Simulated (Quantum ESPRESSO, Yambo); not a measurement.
# PbF2 (1T monolayer): a self-consistent loop beyond G0W0, cycle by cycle, part 2 of 2

How far does self-consistency move the gap of PbF2 (1T monolayer)?

Quantum ESPRESSO 7.5 and Yambo 5.3.0; PBE and many-body steps on it, plane waves. Known limits of the many-body steps: not at the basis limit; no spin-orbit coupling.

So far. Step 5 (evGW0, cycle 1): Against G0W0 in Yambo (6×6×1 mesh, 65 bands, screening to 74.8 eV, Godby-Needs plasmon pole), the gap moves by +0.268 eV. Step 6 (evGW0, cycle 2): Against the cycle before, the gap moves by +0.027 eV.

**7. evGW0, cycle 3**

Level of this step: evGW0 on PBE, plane waves, norm-conserving pseudopotentials (Yambo).

File gw4.in:

```
HF_and_locXC
gw0
dyson
ppa
em1d
rim_cut
rim_w
RandQpts= 3000000
RandGvec= 100 RL
CUTGeo= "slab z"
RandGvecW= 9 RL
EXXRLvcs= 76 Ry
VXCRLvcs= 304 Ry
Chimod= "HARTREE"
% BndsRnXp
 1 | 65 |
%
NGsBlkXp= 5.5 Ry
% LongDrXp
 1 | 1 | 0 |
%
% GbndRnge
 1 | 65 |
%
DysSolver= "n"
ExtendOut
PPAPntXp= 27.21138 eV
% QPkrange
 1 | 7 | 12 | 23 |
%
GfnQPdb= "E < ./gw3_fix/ndb.QP"
```

On the command line:

```sh
OMP_NUM_THREADS=1 mpirun -n 4 yambo -F gw4.in -J gw4,gw1_W -C gw4 > gw4.log
```

What it wrote:

```text
 Yambo, version 5.3.0

 [02] CORE Variables Setup
 =========================

  [... cell, symmetries and grids as in the set-up ...]

  [02.05] Energies & Occupations
  ==============================

  [X] === General ===
  [X] Electronic Temperature                        :  0.000000  0.000000 [eV K]
  [X] Bosonic    Temperature                        :  0.000000  0.000000 [eV K]
  [X] Finite Temperature mode                       : no
  [X] El. density                                   :  0.21663E+24 [cm-3]
[...]
Sx RL components                                 :  12589

  QP @ state[ 1 ] K range                          :   1   7
  QP @ state[ 1 ] b range                          :  12  23
  GF energies kind                                 : Perdew, Burke & Ernzerhof(X)+Perdew, Burke & Ernzerhof(C)+ E < ./gw1/ndb.QP + @E Fit+ E < ./gw2_fix/
  GF WF`s kind                                     : Perdew, Burke & Ernzerhof(X)+Perdew, Burke & Ernzerhof(C)
  Xs energies kind                                 : Perdew, Burke & Ernzerhof(X)+Perdew, Burke & Ernzerhof(C)
  Xs WF`s kind                                     : Perdew, Burke & Ernzerhof(X)+Perdew, Burke & Ernzerhof(C)

 [16] Game Over & Game summary
```

Numbers from this step:

- quasiparticle gap on the mesh: 6.513 eV
- gap of the density functional on the mesh: 3.500 eV
- k of the valence top: 0.3333, 0.3333, 0
- k of the conduction bottom: 0, 0, 0
- least direct quasiparticle gap on the computed points: 7.704 eV

Against the cycle before, the gap moves by +0.003 eV.

The program's own table gives 6.814 eV, which is too large where the input levels are shifted: this version takes Σc at the unshifted level E₀, yet steps from the shifted one. The value above is the Newton step from E₀, E₀ + Z(Σc + Σx − Vxc), rebuilt from the printed columns.

**8. evGW, cycle 1**

This step: evGW on PBE, plane waves, norm-conserving pseudopotentials.

gw5.in, as its differences from gw4.in of step 7:

```diff
@@ -30,2 +30,3 @@
 %
-GfnQPdb= "E < ./gw3_fix/ndb.QP"
+GfnQPdb= "E < ./gw1/ndb.QP"
+XfnQPdb= "E < ./gw1/ndb.QP"
```

On the command line:

```sh
OMP_NUM_THREADS=1 mpirun -n 4 yambo -F gw5.in -J gw5 -C gw5 > gw5.log
```

What it wrote:

```text
 Yambo, version 5.3.0

 [02] CORE Variables Setup
 =========================

  [... cell, symmetries and grids as in the set-up ...]

  [02.05] Energies & Occupations
  ==============================

  [X] === General ===
  [X] Electronic Temperature                        :  0.000000  0.000000 [eV K]
  [X] Bosonic    Temperature                        :  0.000000  0.000000 [eV K]
  [X] Finite Temperature mode                       : no
  [X] El. density                                   :  0.21663E+24 [cm-3]
[...]
Sx RL components                                 :  12589

  QP @ state[ 1 ] K range                          :   1   7
  QP @ state[ 1 ] b range                          :  12  23
  GF energies kind                                 : Perdew, Burke & Ernzerhof(X)+Perdew, Burke & Ernzerhof(C)+ E < ./gw1/ndb.QP + @E Fit
  GF WF`s kind                                     : Perdew, Burke & Ernzerhof(X)+Perdew, Burke & Ernzerhof(C)
  Xs energies kind                                 : Perdew, Burke & Ernzerhof(X)+Perdew, Burke & Ernzerhof(C)
  Xs WF`s kind                                     : Perdew, Burke & Ernzerhof(X)+Perdew, Burke & Ernzerhof(C)

 [18] Game Over & Game summary
```

This step gave:

* quasiparticle gap on the mesh: 7.031 eV
* gap of the density functional on the mesh: 3.500 eV
* k of the valence top: 0.3333, 0.3333, 0
* k of the conduction bottom: 0, 0, 0
* least direct quasiparticle gap on the computed points: 8.207 eV

Against G0W0 in Yambo (6×6×1 mesh, 65 bands, screening to 74.8 eV, Godby-Needs plasmon pole), the gap moves by +0.816 eV.

The program's own table gives 7.255 eV, which is too large where the input levels are shifted: this version takes Σc at the unshifted level E₀, yet steps from the shifted one. The value above is the Newton step from E₀, E₀ + Z(Σc + Σx − Vxc), rebuilt from the printed columns.

**9. evGW, cycle 2**

gw6.in, as its differences from gw5.in of step 8:

```diff
@@ -30,3 +30,3 @@
 %
-GfnQPdb= "E < ./gw1/ndb.QP"
-XfnQPdb= "E < ./gw1/ndb.QP"
+GfnQPdb= "E < ./gw5_fix/ndb.QP"
+XfnQPdb= "E < ./gw5_fix/ndb.QP"
```

On the command line:

```sh
OMP_NUM_THREADS=1 mpirun -n 4 yambo -F gw6.in -J gw6 -C gw6 > gw6.log
```

What it wrote:

```text
 Yambo, version 5.3.0

 [02] CORE Variables Setup
 =========================

  [... cell, symmetries and grids as in the set-up ...]

  [02.05] Energies & Occupations
  ==============================

  [X] === General ===
  [X] Electronic Temperature                        :  0.000000  0.000000 [eV K]
  [X] Bosonic    Temperature                        :  0.000000  0.000000 [eV K]
  [X] Finite Temperature mode                       : no
  [X] El. density                                   :  0.21663E+24 [cm-3]
[...]
Sx RL components                                 :  12589

  QP @ state[ 1 ] K range                          :   1   7
  QP @ state[ 1 ] b range                          :  12  23
  GF energies kind                                 : Perdew, Burke & Ernzerhof(X)+Perdew, Burke & Ernzerhof(C)+ E < ./gw1/ndb.QP + @E Fit+ E < ./gw5_fix/
  GF WF`s kind                                     : Perdew, Burke & Ernzerhof(X)+Perdew, Burke & Ernzerhof(C)
  Xs energies kind                                 : Perdew, Burke & Ernzerhof(X)+Perdew, Burke & Ernzerhof(C)
  Xs WF`s kind                                     : Perdew, Burke & Ernzerhof(X)+Perdew, Burke & Ernzerhof(C)

 [18] Game Over & Game summary
```

Numbers from this step:

* quasiparticle gap on the mesh: 7.239 eV
* gap of the density functional on the mesh: 3.500 eV
* k of the valence top: 0.3333, 0.3333, 0
* k of the conduction bottom: 0, 0, 0
* least direct quasiparticle gap on the computed points: 8.414 eV

Against the cycle before, the gap moves by +0.208 eV.

The program's own table gives 7.501 eV, which is too large where the input levels are shifted: this version takes Σc at the unshifted level E₀, yet steps from the shifted one. The value above is the Newton step from E₀, E₀ + Z(Σc + Σx − Vxc), rebuilt from the printed columns.

**10. evGW, cycle 3**

gw7.in, as its differences from gw6.in of step 9:

```diff
@@ -30,3 +30,3 @@
 %
-GfnQPdb= "E < ./gw5_fix/ndb.QP"
-XfnQPdb= "E < ./gw5_fix/ndb.QP"
+GfnQPdb= "E < ./gw6_fix/ndb.QP"
+XfnQPdb= "E < ./gw6_fix/ndb.QP"
```

On the command line:

```sh
OMP_NUM_THREADS=1 mpirun -n 4 yambo -F gw7.in -J gw7 -C gw7 > gw7.log
```

What it wrote:

```text
 Yambo, version 5.3.0

 [02] CORE Variables Setup
 =========================

  [... cell, symmetries and grids as in the set-up ...]

  [02.05] Energies & Occupations
  ==============================

  [X] === General ===
  [X] Electronic Temperature                        :  0.000000  0.000000 [eV K]
  [X] Bosonic    Temperature                        :  0.000000  0.000000 [eV K]
  [X] Finite Temperature mode                       : no
  [X] El. density                                   :  0.21663E+24 [cm-3]
[...]
Sx RL components                                 :  12589

  QP @ state[ 1 ] K range                          :   1   7
  QP @ state[ 1 ] b range                          :  12  23
  GF energies kind                                 : Perdew, Burke & Ernzerhof(X)+Perdew, Burke & Ernzerhof(C)+ E < ./gw1/ndb.QP + @E Fit+ E < ./gw5_fix/
  GF WF`s kind                                     : Perdew, Burke & Ernzerhof(X)+Perdew, Burke & Ernzerhof(C)
  Xs energies kind                                 : Perdew, Burke & Ernzerhof(X)+Perdew, Burke & Ernzerhof(C)
  Xs WF`s kind                                     : Perdew, Burke & Ernzerhof(X)+Perdew, Burke & Ernzerhof(C)

 [18] Game Over & Game summary
```

This step gave:

```yaml
quasiparticle_gap_on_the_mesh: 7.291 eV
gap_of_the_density_functional_on_the_mesh: 3.500 eV
k_of_the_valence_top: 0.3333, 0.3333, 0
k_of_the_conduction_bottom: 0, 0, 0
least_direct_quasiparticle_gap_on_the_computed_points: 8.465 eV
```

Against the cycle before, the gap moves by +0.052 eV.

The program's own table gives 7.562 eV, which is too large where the input levels are shifted: this version takes Σc at the unshifted level E₀, yet steps from the shifted one. The value above is the Newton step from E₀, E₀ + Z(Σc + Σx − Vxc), rebuilt from the printed columns.

**11. evGW, cycle 4**

gw8.in, as its differences from gw7.in of step 10:

```diff
@@ -30,3 +30,3 @@
 %
-GfnQPdb= "E < ./gw6_fix/ndb.QP"
-XfnQPdb= "E < ./gw6_fix/ndb.QP"
+GfnQPdb= "E < ./gw7_fix/ndb.QP"
+XfnQPdb= "E < ./gw7_fix/ndb.QP"
```

On the command line:

```sh
OMP_NUM_THREADS=1 mpirun -n 4 yambo -F gw8.in -J gw8 -C gw8 > gw8.log
```

What it wrote:

```text
 Yambo, version 5.3.0

 [02] CORE Variables Setup
 =========================

  [... cell, symmetries and grids as in the set-up ...]

  [02.05] Energies & Occupations
  ==============================

  [X] === General ===
  [X] Electronic Temperature                        :  0.000000  0.000000 [eV K]
  [X] Bosonic    Temperature                        :  0.000000  0.000000 [eV K]
  [X] Finite Temperature mode                       : no
  [X] El. density                                   :  0.21663E+24 [cm-3]
[...]
Sx RL components                                 :  12589

  QP @ state[ 1 ] K range                          :   1   7
  QP @ state[ 1 ] b range                          :  12  23
  GF energies kind                                 : Perdew, Burke & Ernzerhof(X)+Perdew, Burke & Ernzerhof(C)+ E < ./gw1/ndb.QP + @E Fit+ E < ./gw5_fix/
  GF WF`s kind                                     : Perdew, Burke & Ernzerhof(X)+Perdew, Burke & Ernzerhof(C)
  Xs energies kind                                 : Perdew, Burke & Ernzerhof(X)+Perdew, Burke & Ernzerhof(C)
  Xs WF`s kind                                     : Perdew, Burke & Ernzerhof(X)+Perdew, Burke & Ernzerhof(C)

 [18] Game Over & Game summary
```

This step gave:

- quasiparticle gap on the mesh: 7.303 eV
- gap of the density functional on the mesh: 3.500 eV
- k of the valence top: 0.3333, 0.3333, 0
- k of the conduction bottom: 0, 0, 0
- least direct quasiparticle gap on the computed points: 8.477 eV

Against the cycle before, the gap moves by +0.013 eV.

The program's own table gives 7.576 eV, which is too large where the input levels are shifted: this version takes Σc at the unshifted level E₀, yet steps from the shifted one. The value above is the Newton step from E₀, E₀ + Z(Σc + Σx − Vxc), rebuilt from the printed columns.

**12. evGW, cycle 5**

gw9.in, as its differences from gw8.in of step 11:

```diff
@@ -30,3 +30,3 @@
 %
-GfnQPdb= "E < ./gw7_fix/ndb.QP"
-XfnQPdb= "E < ./gw7_fix/ndb.QP"
+GfnQPdb= "E < ./gw8_fix/ndb.QP"
+XfnQPdb= "E < ./gw8_fix/ndb.QP"
```

On the command line:

```sh
OMP_NUM_THREADS=1 mpirun -n 4 yambo -F gw9.in -J gw9 -C gw9 > gw9.log
```

What it wrote:

```text
 Yambo, version 5.3.0

 [02] CORE Variables Setup
 =========================

  [... cell, symmetries and grids as in the set-up ...]

  [02.05] Energies & Occupations
  ==============================

  [X] === General ===
  [X] Electronic Temperature                        :  0.000000  0.000000 [eV K]
  [X] Bosonic    Temperature                        :  0.000000  0.000000 [eV K]
  [X] Finite Temperature mode                       : no
  [X] El. density                                   :  0.21663E+24 [cm-3]
[...]
Sx RL components                                 :  12589

  QP @ state[ 1 ] K range                          :   1   7
  QP @ state[ 1 ] b range                          :  12  23
  GF energies kind                                 : Perdew, Burke & Ernzerhof(X)+Perdew, Burke & Ernzerhof(C)+ E < ./gw1/ndb.QP + @E Fit+ E < ./gw5_fix/
  GF WF`s kind                                     : Perdew, Burke & Ernzerhof(X)+Perdew, Burke & Ernzerhof(C)
  Xs energies kind                                 : Perdew, Burke & Ernzerhof(X)+Perdew, Burke & Ernzerhof(C)
  Xs WF`s kind                                     : Perdew, Burke & Ernzerhof(X)+Perdew, Burke & Ernzerhof(C)

 [18] Game Over & Game summary
```

This step gave:

```
quasiparticle gap on the mesh                         : 7.306 eV
gap of the density functional on the mesh             : 3.500 eV
k of the valence top                                  : 0.3333, 0.3333, 0
k of the conduction bottom                            : 0, 0, 0
least direct quasiparticle gap on the computed points : 8.480 eV
```

Against the cycle before, the gap moves by +0.003 eV.

The program's own table gives 7.580 eV, which is too large where the input levels are shifted: this version takes Σc at the unshifted level E₀, yet steps from the shifted one. The value above is the Newton step from E₀, E₀ + Z(Σc + Σx − Vxc), rebuilt from the printed columns.

**13. The runs together**

| run | mesh | bands | screening cutoff (eV) | DFT gap (eV) | gap on the mesh (eV) | direct (eV) |
| --- | --- | --- | --- | --- | --- | --- |
| G0W0 | 6×6×1 | 65 | 74.8 | 3.500 | 6.214 | 7.376 |
| evGW0, cycle 1 | 6×6×1 | 65 | 74.8 | 3.500 | 6.482 | 7.672 |
| evGW0, cycle 2 | 6×6×1 | 65 | 74.8 | 3.500 | 6.509 | 7.701 |
| evGW0, cycle 3 | 6×6×1 | 65 | 74.8 | 3.500 | 6.513 | 7.704 |
| evGW, cycle 1 | 6×6×1 | 65 | 74.8 | 3.500 | 7.031 | 8.207 |
| evGW, cycle 2 | 6×6×1 | 65 | 74.8 | 3.500 | 7.239 | 8.414 |
| evGW, cycle 3 | 6×6×1 | 65 | 74.8 | 3.500 | 7.291 | 8.465 |
| evGW, cycle 4 | 6×6×1 | 65 | 74.8 | 3.500 | 7.303 | 8.477 |
| evGW, cycle 5 | 6×6×1 | 65 | 74.8 | 3.500 | 7.306 | 8.480 |

**14. Summary of results**

- G0W0: 6.214 eV
- evGW0, cycle 1: 6.482 eV
- evGW0, cycle 2: 6.509 eV
- evGW0, cycle 3: 6.513 eV
- evGW, cycle 1: 7.031 eV
- evGW, cycle 2: 7.239 eV
- evGW, cycle 3: 7.291 eV
- evGW, cycle 4: 7.303 eV
- evGW, cycle 5: 7.306 eV
- known limits: not at the basis limit; no spin-orbit coupling

What this shows: evGW0 ends at 6.51 eV, +0.30 eV from G0W0, after 3 cycles; the last moved the gap by 0.003 eV. evGW ends at 7.31 eV, +1.09 eV from G0W0, after 5 cycles; the last moved the gap by 0.003 eV. Bands and cutoff are finite, so the gap is not at the basis limit. The miss can reach some tenths of an eV and take either sign; the mesh is an error of its own. Where an edge is built on 6p states of lead, bismuth or thallium, scalar-relativistic gaps usually stand too wide, by a few tenths to over one eV. The many-body steps are scalar-relativistic: spin-orbit coupling is not in them.

[Paths, hosts, dates, memory and timing lines, banners, echoed tables and standing remarks are left out of the program output.]

[Logs are printed without paths, hosts, clocks, repeated set-up lines and the standing remarks that a program may print on its own settings, such as how far it seeks lower states.]

[Runs of the session that timed out or met a known fault of the program may be left out.]

[Hosts, paths, dates, database ids (printed as entryN), source tags and the programs' standing remarks are cut or masked in the printed files.]
